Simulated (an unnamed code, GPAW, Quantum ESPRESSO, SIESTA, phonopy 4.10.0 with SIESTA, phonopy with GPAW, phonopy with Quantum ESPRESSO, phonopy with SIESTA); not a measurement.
# CsSnH3 (Pm-3m): modes at Γ in several programs, part 2 of 2

Wanted: relaxed cell and Γ modes of CsSnH3 (Pm-3m), from more than one program.

Quantum ESPRESSO 7.5; DFT LDA, plane waves, GBRV ultrasoft pseudopotentials (first level; the others are named where they enter).

So far, highest optical zone-centre mode (no LO-TO term) (cm⁻¹): step 5 (force constants by phonopy, Quantum ESPRESSO LDA (own cell)) 642; step 8 (force constants by phonopy, GPAW LDA (own cell)) 643.

The structure was built from a prototype and need not be the compound's stable phase.

## Step 10: Displaced cells, SIESTA LDA DZP

Strictly confined atomic orbitals (DZP) keep the basis small; forces then carry an error of the basis and a ripple from the real-space grid.

This step: DFT LDA, numerical atomic orbitals (DZP), PseudoDojo norm-conserving pseudopotentials converted to PSML (SIESTA 5.4.2).

Input file forces.py:

```python
import os
import numpy as np
from ase.io import read, write
from ase.units import Rydberg
from ase.calculators.siesta import Siesta
from ase.calculators.siesta.parameters import Species
from glob import glob

def calculator(label):
    return Siesta(label='siesta', directory=label, command='mpirun -n 2 siesta < PREFIX.fdf > PREFIX.out', xc='PW92', basis_set='DZP',
                  energy_shift=0.02 * Rydberg, mesh_cutoff=800 * Rydberg, spin='non-polarized', pseudo_path=os.path.abspath('pseudo'), symlink_pseudos=True,
                  species=[Species(symbol=e, basis_set='DZP', pseudopotential=e + '.psml') for e in ['Cs', 'Sn', 'H']],
                  fdf_arguments={'kgrid.MonkhorstPack': ['8 0 0 0.0', '0 8 0 0.0', '0 0 8 0.0'], 'SCF.DM.Tolerance': 1e-6, 'MaxSCFIterations': 200, 'SCF.MustConverge': True,
                                 'ElectronicTemperature': '0.1 eV', 'SCF.Mixer.Weight': 0.2, 'SCF.Mixer.History': 8, 'Diag.ParallelOverK': True,
                                 'Grid.CellSampling': ['0.5 0.5 0.0', '0.5 0.0 0.5', '0.0 0.5 0.5']})

forces = []
for name in sorted(glob('POSCAR-*')):
    atoms = read(name, format='vasp')
    atoms.calc = calculator(name.replace('POSCAR', 'disp'))
    forces.append(atoms.get_forces())
    print(name, 'energy', round(atoms.get_potential_energy(), 6), 'eV  largest force', round(float(abs(forces[-1]).max()), 5), 'eV/A', flush=True)
np.save('forces.npy', np.array(forces))
```

Input file POSCAR:

```
Cs Sn H 
 1.0000000000000000
     4.3133444999999986    0.0000000000000000    0.0000000000000000
     0.0000000000000000    4.3133444999999986    0.0000000000000000
     0.0000000000000000    0.0000000000000000    4.3133444999999986
 Cs  Sn  H  
   1   1   3
Direct
  0.0000000000000000  0.0000000000000000  0.0000000000000000
  0.5000000000000000  0.5000000000000000  0.5000000000000000
  0.5000000000000000  0.5000000000000000  0.0000000000000000
  0.5000000000000000  0.0000000000000000  0.5000000000000000
  0.0000000000000000  0.5000000000000000  0.5000000000000000
```

Input file displace.py:

```python
import phonopy
from phonopy.interface.calculator import read_crystal_structure, write_supercells_with_displacements

cell, info = read_crystal_structure('POSCAR', interface_mode='vasp')
ph = phonopy.Phonopy(cell, supercell_matrix=[1, 1, 1], primitive_matrix='P')
ph.generate_displacements(distance=0.02)
write_supercells_with_displacements('vasp', ph.supercell, ph.supercells_with_displacements)
ph.save('phonopy_disp.yaml')
print(len(ph.supercells_with_displacements), 'displaced supercells of', len(ph.supercell), 'atoms')
```

Command:

```sh
$ python displace.py
$ python forces.py
```

Worked out from the results:

- net force left over, by displaced cell: 5.00e-5, 9.00e-5, 5.00e-5 eV/Å

The largest force components lie between 0.049 and 0.096 eV/Å.

## Step 11: Force constants by phonopy, SIESTA LDA DZP

Input file phonons.py:

```python
import numpy as np
import phonopy

ph = phonopy.load('phonopy_disp.yaml', produce_fc=False, is_nac=False)
f = np.load('forces.npy')
ph.forces = f - f.mean(axis=1, keepdims=True)
ph.produce_force_constants()
ph.symmetrize_force_constants()
ph.run_qpoints([[0, 0, 0]])
print('THz', np.round(ph.qpoints.frequencies[0], 3))
ph.set_irreps([0, 0, 0], degeneracy_tolerance=0.05)
ph.show_irreps()
```

Command:

```sh
$ python phonons.py
```

Worked out from the results:

```
highest optical zone-centre mode (no LO-TO term) : 681.1 cm⁻¹
lowest optical zone-centre mode                  : -1308 cm⁻¹
```

No LO-TO term; unit eigenvectors of the mass-weighted matrix. Modes at Γ, with each element's share of the kinetic energy (negative means imaginary):

```csv
mode,frequency (cm⁻¹),symmetry,Cs %,Sn %,H %
1,-1307.5,T1u,0,0,99
2,-1307.5,T1u,0,0,99
3,-1307.5,T1u,0,0,99
4,0.0,T1u,52,47,1
5,0.0,T1u,52,47,1
6,0.0,T1u,52,47,1
7,99.2,T1u,48,52,0
8,99.2,T1u,48,52,0
9,99.2,T1u,48,52,0
10,669.8,T1u,0,1,99
11,669.8,T1u,0,1,99
12,669.8,T1u,0,1,99
13,681.1,T2u,0,0,100
14,681.1,T2u,0,0,100
15,681.1,T2u,0,0,100
```

The highest optical mode goes from 642 cm⁻¹ in the first level to 681 cm⁻¹ in the same cell.

## Step 12: The two compared: Quantum ESPRESSO LDA GBRV ultrasoft 40 (own cell) and SIESTA LDA DZP

Modes are paired by rank here, not by symmetry.

Numbers from this step:

* root-mean-square difference: 29.52 cm⁻¹
* largest difference: 38.67 cm⁻¹

Mode numbers are those of the first run; the acoustic modes at Γ are left out. Frequencies side by side, by row:

```csv
q (reciprocal lattice),mode,Quantum ESPRESSO LDA GBRV ultrasoft 40 (own cell) (cm⁻¹),SIESTA LDA DZP (cm⁻¹)
0 0 0,1,-1273,-1308
0 0 0,2,-1273,-1308
0 0 0,3,-1273,-1308
0 0 0,7,94.1,99.19
0 0 0,8,94.1,99.19
0 0 0,9,94.1,99.19
0 0 0,10,642,669.8
0 0 0,11,642,669.8
0 0 0,12,642,669.8
0 0 0,13,642.5,681.1
0 0 0,14,642.5,681.1
0 0 0,15,642.5,681.1
```

The largest difference on the solved modes is 38.7 cm⁻¹, 3.0 % of the first level's largest frequency in size, between 642 and 681 cm⁻¹ as paired by rank.

## Step 13: All levels side by side

Results are set side by side.

Optical modes at the zone centre, no LO-TO term. Levels:

```csv
level,volume (Å³/atom),highest (cm⁻¹),median (cm⁻¹),lowest optical (cm⁻¹),imaginary modes
Quantum ESPRESSO LDA GBRV ultrasoft 40 (own cell),16.05,642.5,368.1,-1273,3
GPAW LDA 650 (own cell),16.34,642.5,365.9,-1282,3
SIESTA LDA DZP,16.05,681.1,384.5,-1308,3
```

The highest mode spans 642.5 to 681.1 cm⁻¹ over the rows.

## Step 14: What came out

| Property | Result |
| --- | --- |
| space group after relaxation | Pm-3m |
| highest and lowest optical mode, Quantum ESPRESSO LDA GBRV ultrasoft 40 (own cell) | 642 and -1273 cm⁻¹ |
| highest and lowest optical mode, GPAW LDA 650 (own cell) | 642 and -1282 cm⁻¹ |
| highest and lowest optical mode, SIESTA LDA DZP | 681 and -1308 cm⁻¹ |
| highest optical zone-centre mode (no LO-TO term) (first level) | 642.5 cm⁻¹ |

**Reading.** With Quantum ESPRESSO LDA the optical modes of CsSnH3 at the zone centre run from 1273i to 642 cm⁻¹, so the structure is a saddle point at this level. In the first level's cell, SIESTA LDA DZP misses Quantum ESPRESSO LDA GBRV ultrasoft 40 by 2.3 % of its largest frequency in size (root mean square). Each in its own relaxed cell, GPAW LDA 650 misses Quantum ESPRESSO LDA GBRV ultrasoft 40 by 0.37 % of its largest frequency in size (root mean square). GPAW LDA 650 (own cell) and SIESTA LDA DZP stand 2.2 % apart by the same measure. Imaginary modes count as negative numbers here; near zero a small change of the force constants moves a frequency far, so these shares overstate differences in soft modes and another measure could rank the levels otherwise. Where modes are paired by rank, a crossing of modes can hide larger changes than these shares show. Every level has imaginary modes at the zone centre, so this structure is a saddle point. These are harmonic frequencies at zero temperature: anharmonic shifts and linewidths and thermal expansion are left out. Spin-orbit coupling is left out, which can matter for the heavy elements here. In a metal the frequencies hang on the k mesh and the smearing, most of all near Kohn anomalies. The unnamed code's run uses PAW files made for PBE under another functional. The structure is a hypothetical one, built on a prototype. The electrons are smeared by 0.1 eV in the forces, which acts like an electron temperature; in a metal or semimetal, modes can move by several per cent with it and with the k mesh.

[Host names and launcher messages were left out of these logs when they were recorded.]

[Logs are printed without paths, hosts, clocks, repeated set-up lines and the standing remarks that a program may print on its own settings, such as how far it seeks lower states.]

[Hosts, paths, dates, database ids (printed as entryN), source tags and the programs' standing remarks are cut or masked in the printed files.]
